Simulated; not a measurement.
## O on Li(110): change of the work function

Wanted: Δφ(θ) for O/Li(110), starting from the longbridge site.

Main program and level: unnamed code; plane-wave DFT, r2SCAN, built-in PAW, in the first sound run; inputs show where later runs differ.

**1. The starting structure**

The cell holds 4 atoms: 4 Li. Cell: a = 3.022 Å, b = 3.022 Å, c = 25.403 Å, α = 90.0°, β = 90.0°, γ = 70.5°. Vacuum lies along c.

**2. The clean slab**

The bare slab comes first, as the zero from which every change is counted. The two lowest layers are held at bulk places and the upper ones relax. The dipole correction removes the false field that a one-sided slab makes across the periodic vacuum, so each face gets a flat vacuum level of its own.

Input file input.yaml:

```yaml
crystal:
  lattice:
    - [2.4678026663, -1.745, 0.0]
    - [2.4678026663, 1.745, 0.0]
    - [0.0, 0.0, 25.403407999]
  atoms:
    - { symbol: Li, position: [0.0, 0.0, 0.3542831734] }
    - { symbol: Li, position: [0.5, 0.5, 0.4514277245] }
    - { symbol: Li, position: [0.0, 0.0, 0.5485722755] }
    - { symbol: Li, position: [0.5, 0.5, 0.6457168266] }
kpoints:
  mp_grid: { grid: [11, 11, 1] }
hamiltonian:
  xc: r2scan
scf:
  occupations: { method: fermi_dirac, width: 0.1 }
  convergence: { dr2_threshold: 1.0e-08 }
efield:
  axis: 3
  dipole_correction: true
  ramp_position: 0.97
  ramp_width: 0.06
relax:
  f_tol: 0.02
  max_steps: 60
  constraints: [{ sites: [0, 1] }]
output:
  write_potential: true
  write_density: true
  volumetric_format: npy
```

On the command line:

```bash
> dft run input.yaml --threads 4 --pin off --max-ram 6144MiB --backend cpu --events-out ev --progress --plain --runs-dir out
```

Numbers of over 12 decimals in the logs are rounded to 6 here.

The program printed:

```text
Engine: dft, x86_64-unknown-linux-gnu
Pseudopotentials: kind: paw
Pseudopotential: Li, paw, valence charge 3, recommended cutoff 500 eV (meta_gga), Li.paw
Functional definition: r2SCAN
  parameter k0 = 0.174
  parameter k1 = 0.065
  parameter a1 = 4.9479
  exchange = r2scan_x(k0 = k0, k1 = k1, a1 = a1)
  correlation = r2scan_c
Crystal: 4 atoms, lattice volume = 218.790 Å³
Basis set: ecut = 500 eV, 5619 PW (Γ), exchange–correlation on 96×96×768 points (64 copies of the dense FFT grid, shifted against one another)
Bands: 10, of which v1, the nominal top of the filled ones, is band 6 counted from 1 (5 counted from 0)
Symmetry: 4 space group operations
k-points: 36 of 121
Non-local potential: Li, projectors of the file, l = 0: 3, l = 1: 2, l = 2: 1
PAW form: soft (Blöchl's): semilocal exchange-correlation on the pseudo side does not see the compensation charge
PAW one-centre angular grid: Li, 302 points (default); XC on 327 of its mesh's 2665 points in the sphere
Initial density: superposition of atomic densities (neutral atoms: chi_scale 0, normalization atom), corrected by the library's trained network
Initial wavefunctions: pseudopotential atomic-orbital guess
Functional: x = r2scan, c = r2scan; τ floored in thin density (d = 2e-4 eV/Å³)
SCF iter   1: F=—  HF=-820.019215 eV  |F-HF|=—  |Δ(HF+E_count)|=         —  Δρ=1.42e-3  dr2=2.82e-3  dr2_τ=1.06e-3  ethr=1.77e-3  p=0.000 e·Å  D=3.10e-14 V/Å  ΔV_dip=-0.00 eV  dr2_dipole=6.11e-10  V_vac-E_F(+/−)=3.14/3.14 eV  ⟨swp⟩=6.1  Hψ=2559  notcnv=0
efield: sawtooth ramp at fractional position 0.9700 (set: `efield.ramp_position`, or a place that a band, a saddle search or an elastic batch's reference lends), width 0.0600; the density the first Hamiltonian is built on has a dipole p = 0.000 e·Å; the dipole correction subtracts the counter field D = 3.10e-14 V/Å, which shifts the + side's vacuum level by -0.00 eV against the − side's; the planar-averaged density in the ramp window peaks in size at 9.5e-6 e/Å³
preconditioner: auto → LDOS  [metal: Δε(μ)=0.007 eV  Ē_g=3.631 eV  σ=0.100 eV  W_gap=0.02  n_scr=12 (ndim 8)  ℏωp=5.0 eV  f_vac=0.513  D(μ)=1.97/eV (n_scr^D=10)  β→1.0]
SCF iter   2: F=—  HF=-820.022107 eV  |F-HF|=—  |Δ(HF+E_count)|=   2.89e-3  Δρ=2.64e-4  dr2=5.83e-4  dr2_τ=3.16e-6  ethr=2.35e-5  p=-0.000 e·Å  D=-3.58e-8 V/Å  ΔV_dip=0.00 eV  dr2_dipole=1.12e-9  V_vac-E_F(+/−)=3.22/3.22 eV  ⟨swp⟩=2.0  Hψ=1009  notcnv=0
SCF iter   3: F=—  HF=-820.022216 eV  |F-HF|=—  |Δ(HF+E_count)|=   1.09e-4  Δρ=1.08e-4  dr2=1.53e-4  dr2_τ=1.15e-7  ethr=4.86e-6  p=-0.000 e·Å  D=-1.85e-9 V/Å  ΔV_dip=0.00 eV  dr2_dipole=2.84e-11  V_vac-E_F(+/−)=3.25/3.25 eV  ⟨swp⟩=1.9  Hψ=434  notcnv=0
SCF iter   4: F=—  HF=-820.022294 eV  |F-HF|=—  |Δ(HF+E_count)|=   7.79e-5  Δρ=2.61e-5  dr2=9.45e-6  dr2_τ=3.94e-8  ethr=1.27e-6  p=-0.000 e·Å  D=-4.48e-8 V/Å  ΔV_dip=0.00 eV  dr2_dipole=2.32e-11  V_vac-E_F(+/−)=3.29/3.29 eV  ⟨swp⟩=1.8  Hψ=418  notcnv=0
SCF iter   5: F=—  HF=-820.022309 eV  |F-HF|=—  |Δ(HF+E_count)|=   1.50e-5  Δρ=6.03e-6  dr2=3.46e-7  dr2_τ=3.84e-10  ethr=7.88e-8  p=0.000 e·Å  D=7.78e-9 V/Å  ΔV_dip=-0.00 eV  dr2_dipole=9.83e-14  V_vac-E_F(+/−)=3.30/3.30 eV  ⟨swp⟩=1.8  Hψ=427  notcnv=0
SCF iter   6: F=—  HF=-820.022309 eV  |F-HF|=—  |Δ(HF+E_count)|=   3.55e-7  Δρ=1.17e-6  dr2=1.20e-8  dr2_τ=5.49e-11  ethr=2.88e-9  p=0.000 e·Å  D=1.01e-8 V/Å  ΔV_dip=-0.00 eV  dr2_dipole=4.60e-15  V_vac-E_F(+/−)=3.30/3.30 eV  ⟨swp⟩=1.9  Hψ=455  notcnv=0
SCF iter   7: F=-820.022309 eV  HF=-820.022309 eV  |F-HF|=8.50e-10  |Δ(HF+E_count)|=   1.48e-8  Δρ=2.42e-7  dr2=2.23e-10  dr2_τ=5.33e-13  ethr=8.33e-11  p=0.000 e·Å  D=2.50e-9 V/Å  ΔV_dip=-0.00 eV  dr2_dipole=4.26e-17  V_vac-E_F(+/−)=3.30/3.30 eV  ⟨swp⟩=6.6  Hψ=1646  notcnv=0
SCF 1 converged in 7 iterations: F = -820.022309 eV  dr2 = 2.23e-10
  greatest PAW one-centre occupation: 0.999 electrons in one spin orbital (limit 2), on the Li atom at site 2 (counted from 0), in its partial waves of l = 0
relax step   1: F+E_penalty+E_count = -820.02230907 eV  Δ(F+E_penalty+E_count) = +0.000e0 eV  max|allowed force component| = 7.581e-2 eV/Å  Δτ_max = 0.0000 Å  (7 SCF iters, accepted)
Initial density: handed on by an earlier stage of this run
Initial wavefunctions: those handed on with the density
iter 1 solved again at ethr=2.80e-4 eV; its pass at ethr=3.10e-3 eV (dr2=3.36e-2 eV) is discarded
SCF iter   1: F=—  HF=-820.004072 eV  |F-HF|=—  |Δ(HF+E_count)|=         —  Δρ=9.86e-4  dr2=2.55e-2  dr2_τ=5.11e-3  ethr=2.80e-4  p=0.000 e·Å  D=2.65e-7 V/Å  ΔV_dip=-0.00 eV  dr2_dipole=6.53e-4  V_vac-E_F(+/−)=3.31/3.31 eV  ⟨swp⟩=1.0  Hψ=2113  notcnv=0
efield: sawtooth ramp at fractional position 0.9700 (set: `efield.ramp_position`, or a place that a band, a saddle search or an elastic batch's reference lends), width 0.0600; the density the first Hamiltonian is built on has a dipole p = 0.000 e·Å; the dipole correction subtracts the counter field D = 2.65e-7 V/Å, which shifts the + side's vacuum level by -0.00 eV against the − side's; the planar-averaged density in the ramp window peaks in size at 2.9e-6 e/Å³
preconditioner: auto → LDOS  [metal: Δε(μ)=0.044 eV  Ē_g=3.701 eV  σ=0.100 eV  W_gap=0.11  n_scr=12 (ndim 8)  ℏωp=5.0 eV  f_vac=0.512  D(μ)=1.91/eV (n_scr^D=10)  β→1.0]
SCF iter   2: F=—  HF=-820.026190 eV  |F-HF|=—  |Δ(HF+E_count)|=   2.21e-2  Δρ=3.66e-4  dr2=5.02e-4  dr2_τ=6.28e-6  ethr=2.13e-4  p=0.004 e·Å  D=3.59e-3 V/Å  ΔV_dip=-0.09 eV  dr2_dipole=1.35e-4  V_vac-E_F(+/−)=3.22/3.31 eV  ⟨swp⟩=2.1  Hψ=560  notcnv=0
SCF iter   3: F=—  HF=-820.026599 eV  |F-HF|=—  |Δ(HF+E_count)|=   4.08e-4  Δρ=6.80e-5  dr2=5.39e-5  dr2_τ=1.24e-7  ethr=4.18e-6  p=0.003 e·Å  D=2.68e-3 V/Å  ΔV_dip=-0.07 eV  dr2_dipole=2.09e-5  V_vac-E_F(+/−)=3.24/3.31 eV  ⟨swp⟩=2.1  Hψ=521  notcnv=0
SCF iter   4: F=—  HF=-820.026612 eV  |F-HF|=—  |Δ(HF+E_count)|=   1.31e-5  Δρ=1.22e-5  dr2=1.13e-6  dr2_τ=6.99e-9  ethr=4.50e-7  p=0.003 e·Å  D=2.37e-3 V/Å  ΔV_dip=-0.06 eV  dr2_dipole=6.75e-9  V_vac-E_F(+/−)=3.25/3.31 eV  ⟨swp⟩=1.5  Hψ=399  notcnv=0
SCF iter   5: F=—  HF=-820.026620 eV  |F-HF|=—  |Δ(HF+E_count)|=   8.07e-6  Δρ=3.72e-6  dr2=1.73e-7  dr2_τ=1.51e-10  ethr=9.44e-9  p=0.003 e·Å  D=2.30e-3 V/Å  ΔV_dip=-0.06 eV  dr2_dipole=5.34e-11  V_vac-E_F(+/−)=3.25/3.31 eV  ⟨swp⟩=1.8  Hψ=427  notcnv=0
SCF iter   6: F=—  HF=-820.026620 eV  |F-HF|=—  |Δ(HF+E_count)|=   9.86e-8  Δρ=1.21e-6  dr2=1.83e-8  dr2_τ=2.46e-11  ethr=1.44e-9  p=0.003 e·Å  D=2.25e-3 V/Å  ΔV_dip=-0.06 eV  dr2_dipole=2.79e-9  V_vac-E_F(+/−)=3.25/3.31 eV  ⟨swp⟩=1.8  Hψ=434  notcnv=0
SCF iter   7: F=-820.026620 eV  HF=-820.026620 eV  |F-HF|=6.13e-10  |Δ(HF+E_count)|=   1.09e-8  Δρ=3.90e-7  dr2=9.84e-10  dr2_τ=1.22e-12  ethr=8.33e-11  p=0.003 e·Å  D=2.22e-3 V/Å  ΔV_dip=-0.06 eV  dr2_dipole=1.18e-11  V_vac-E_F(+/−)=3.25/3.31 eV  ⟨swp⟩=6.8  Hψ=1626  notcnv=0
SCF 2 converged in 7 iterations: F = -820.026620 eV  dr2 = 9.84e-10
  greatest PAW one-centre occupation: 0.999 electrons in one spin orbital (limit 2), on the Li atom at site 1 (counted from 0), in its partial waves of l = 0
relax step   2: F+E_penalty+E_count = -820.02661997 eV  Δ(F+E_penalty+E_count) = -4.311e-3 eV  max|allowed force component| = 8.316e-3 eV/Å  Δτ_max = 0.1055 Å  (7 SCF iters, accepted)
NSCF: frozen V_eff on 36 k-points
the band table was solved once a step of the walk had ended and its energy, with any forces and stress, was formed, with the checks that follow a solve (3242 applications of the Hamiltonian). They found nothing against the state; the energy, forces and stress were not computed again (output.eigenvalues in the input reference)
iter 1 solved again at ethr=8.21e-12 eV; its pass at ethr=3.10e-3 eV (dr2=9.85e-10 eV) is discarded
SCF iter   1: F=—  HF=-820.026620 eV  |F-HF|=—  |Δ(HF+E_count)|=         —  Δρ=3.90e-7  dr2=9.84e-10  dr2_τ=1.22e-12  ethr=8.21e-12  p=0.003 e·Å  D=2.22e-3 V/Å  ΔV_dip=-0.06 eV  dr2_dipole=1.18e-11  V_vac-E_F(+/−)=3.25/3.31 eV  ⟨swp⟩=1.0  Hψ=2488  notcnv=0
efield: sawtooth ramp at fractional position 0.9700 (kept from the solve that this one continues, or follows in the run), width 0.0600; the density the first Hamiltonian is built on has a dipole p = 0.003 e·Å; the dipole correction subtracts the counter field D = 2.22e-3 V/Å, which shifts the + side's vacuum level by -0.06 eV against the − side's; the planar-averaged density in the ramp window peaks in size at 2.9e-6 e/Å³
preconditioner: auto → LDOS  [metal: Δε(μ)=0.027 eV  Ē_g=3.688 eV  σ=0.100 eV  W_gap=0.07  n_scr=12 (ndim 8)  ℏωp=5.0 eV  f_vac=0.510  D(μ)=1.93/eV (n_scr^D=10)  β→1.0]
SCF iter   2: F=-820.026620 eV  HF=-820.026620 eV  |F-HF|=9.44e-11  |Δ(HF+E_count)|=  8.66e-10  Δρ=1.32e-7  dr2=1.80e-10  dr2_τ=1.69e-13  ethr=8.20e-12  p=0.003 e·Å  D=2.22e-3 V/Å  ΔV_dip=-0.06 eV  dr2_dipole=1.19e-15  V_vac-E_F(+/−)=3.25/3.31 eV  ⟨swp⟩=5.6  Hψ=1392  notcnv=0
SCF 3 converged in 2 iterations: F = -820.026620 eV  dr2 = 1.80e-10
NSCF: frozen V_eff on 36 k-points
the band table was solved once a step of the walk had ended and its energy, with any forces and stress, was formed, with the checks that follow a solve (2997 applications of the Hamiltonian). They found nothing against the state; the energy, forces and stress were not computed again (output.eigenvalues in the input reference)
WARN: The output density's exchange-correlation potential varies sharply where the density is thin. Do not read a vacuum level from v_tot or v_xc, or from such a field of the output density. On a cell that repeats whose density bears no net charge and no dipole along the vacuum's axis use v_es (v_loc + v_h of the components); under efield.dipole_correction with no amplitude use v_es + v_field, which holds any externa [...]
SCF converged after 2 iterations
Free energy (F): -820.026620 eV
Harris-Foulkes:  -820.026620 eV  (|F-HF|=9.44e-11)
Internal energy: -819.963852 eV  (E = F + TS)
E sigma→0 (E₀):  -819.995236 eV
Entropy (-TS):   -0.062768 eV (-15.692 meV/atom)
Fermi energy:    -1.523258 eV
Dipole field:    D = 0.002220 V/Å  (p = 0.002685 e·Å, saw-weighted, corrected)
Work function:   Φ+ = 3.2519 eV   Φ− = 3.3083 eV
Levels:          The Fermi level and band energies are counted from a zero that moves with the ramp; work functions are not
--- Per-component energies (eV) ---
  E_band       = -411.163938
  E_kinetic    = 83.862471
  E_local      = -3029.507948  (includes V_loc(G=0)·N_el)
  E_nonlocal   = -133.346742
  E_hartree    = 1390.769291
  E_xc         = -37.670529
  E_vxc        = -53.743903  (∫ρ·V_xc dr)
  E_paw        = -87.252275  (= ΣΔE_a)
  E_vpaw       = -63.298034  (= ΣTr[D̂ρ^β])
  E_aug_tail   = -0.000394  (compensation charges beyond the density's cutoff)
  E_vtau       = 3.330979  (kinetic-family band-sum trace: ∫τ·v_τ [+ j·A + Jᵃ·Aᵃ] dr)
  E_efield     = 0.000003  (sawtooth field / dipole correction)
  E_vefield    = 0.000695  (∫n·V_field dr)
  E_ewald      = 993.182271
  E_smearing   = -0.062768  (= −TS)
  E_closure    = 0.000000  (closes the sum)
  Σ components = -820.026620   (vs F -820.026620, Δ=0.00e0)
--- Forces (eV/Å), atoms counted from 1 ---
  atom   1  Li     0.00000000     0.00000000     0.07627595
  atom   2  Li     0.00000000     0.00000000    -0.06588307
  atom   3  Li     0.00000000     0.00000000    -0.00831506
  atom   4  Li     0.00000000     0.00000000    -0.00207668
  max |Σ_I F_I| component: 1.13e-6 eV/Å
--- Band table (eV; the first three rows and the last of 36) ---
  k-point 0: bands = ["-50.1622", "-50.1179", "-49.7250", "-49.6753", "-5.2208", "-4.5642", "-3.3820", "-1.9738", "-1.1794", "1.5778"]
  k-point 1: bands = ["-50.1616", "-50.1173", "-49.7243", "-49.6747", "-5.0938", "-4.4369", "-3.2513", "-1.8302", "-1.0151", "1.7093"]
  k-point 2: bands = ["-50.1598", "-50.1155", "-49.7224", "-49.6729", "-4.7129", "-4.0569", "-2.8645", "-1.4089", "-0.5223", "2.0713"]
  k-point 35: bands = ["-50.1484", "-50.1040", "-49.7107", "-49.6614", "-0.9460", "-0.2013", "1.2260", "1.8681", "2.2343", "2.8823"]
--- Relaxed structure (2 steps of the walk, 2 accepted, 0 SCFs on fresh bases) ---
  F+E_penalty+E_count = -820.02661997 eV   max|allowed force component| = 8.316e-3 eV/Å
  atoms:
    - { symbol: Li, position: [0.0, 0.0, 0.354283] }
    - { symbol: Li, position: [0.5, 0.5, 0.451428] }
    - { symbol: Li, position: [0.0, 0.0, 0.548655] }
    - { symbol: Li, position: [0.5, 0.5, 0.641562] }
```

Wall time 6.2 s (4 threads of Intel Xeon 6975P-C (Granite Rapids), shared host); peak memory 0.66 GiB.

Step by step:

```tsv
step	energy less that of the first step (eV)	largest force component (eV/Å)
1	0.0000	0.0758
2	-0.0043	0.0083
```

Forces are held to the 4 operations that the run works with; a distortion that breaks them can't arise in this run.

The atoms that moved most (Å):

```tsv
atom	dx	dy	dz	length
Li4	0.000	0.000	-0.106	0.106
```

Final coordinates:

```xyz
4
Lattice="2.4678 -1.7450 0.0000 2.4678 1.7450 0.0000 0.0000 0.0000 25.4034" Properties=species:S:1:pos:R:3
Li    0.0000    0.0000    9.0000
Li    2.4678    0.0000   11.4678
Li    0.0000    0.0000   13.9377
Li    2.4678    0.0000   16.2979
```

This step gave:

```yaml
energy_at_zero_smearing: -819.9952 eV
work_function_upper_face: 3.252 eV
work_function_lower_face: 3.308 eV
dipole_along_the_normal: 0.002685 e·Å
step_between_the_vacuum_levels: -0.05640 eV
```

Running mean over 2.468 Å of the planar mean; the ramp of the sawtooth is left out. The electron's electrostatic potential energy less the Fermi level by z:

```tsv
z (Å)	electron's electrostatic potential energy less the Fermi level (eV)
3.5	3.31
4.0	3.31
4.5	3.30
5.0	3.29
5.5	3.26
6.0	3.18
6.5	2.98
7.0	2.54
7.5	1.54
8.0	0.0694
8.5	-0.791
9.0	-0.956
9.5	-0.862
10.0	-0.743
10.5	-0.684
11.0	-0.675
11.5	-0.680
12.0	-0.677
12.5	-0.665
13.0	-0.657
13.5	-0.662
14.0	-0.692
14.5	-0.789
15.0	-0.979
15.5	-0.989
16.0	-0.961
16.5	-0.932
17.0	-0.548
17.5	0.644
18.0	2.02
18.5	2.71
19.0	3.03
19.5	3.16
20.0	3.22
20.5	3.24
21.0	3.25
21.5	3.25
22.0	3.25
```

The relaxation took 2 steps and lowered the energy by 0.0043 eV; the largest force on the free atoms ends at 0.0083 eV/Å.

The work function of the upper face is 3.25 eV.

(Continued in part 2 of 5.)

[Logs are printed without paths, hosts, clocks, repeated set-up lines and the standing remarks that a program may print on its own settings, such as how far it seeks lower states.]

[Hosts, paths, dates, database ids (printed as entryN), source tags and the programs' standing remarks are cut or masked in the printed files.]

[Maps of the electrostatic potential energy from the program leave out the sawtooth potential of an applied field or a dipole correction, so their vacuum need not be flat; planar profiles and work functions include it.]
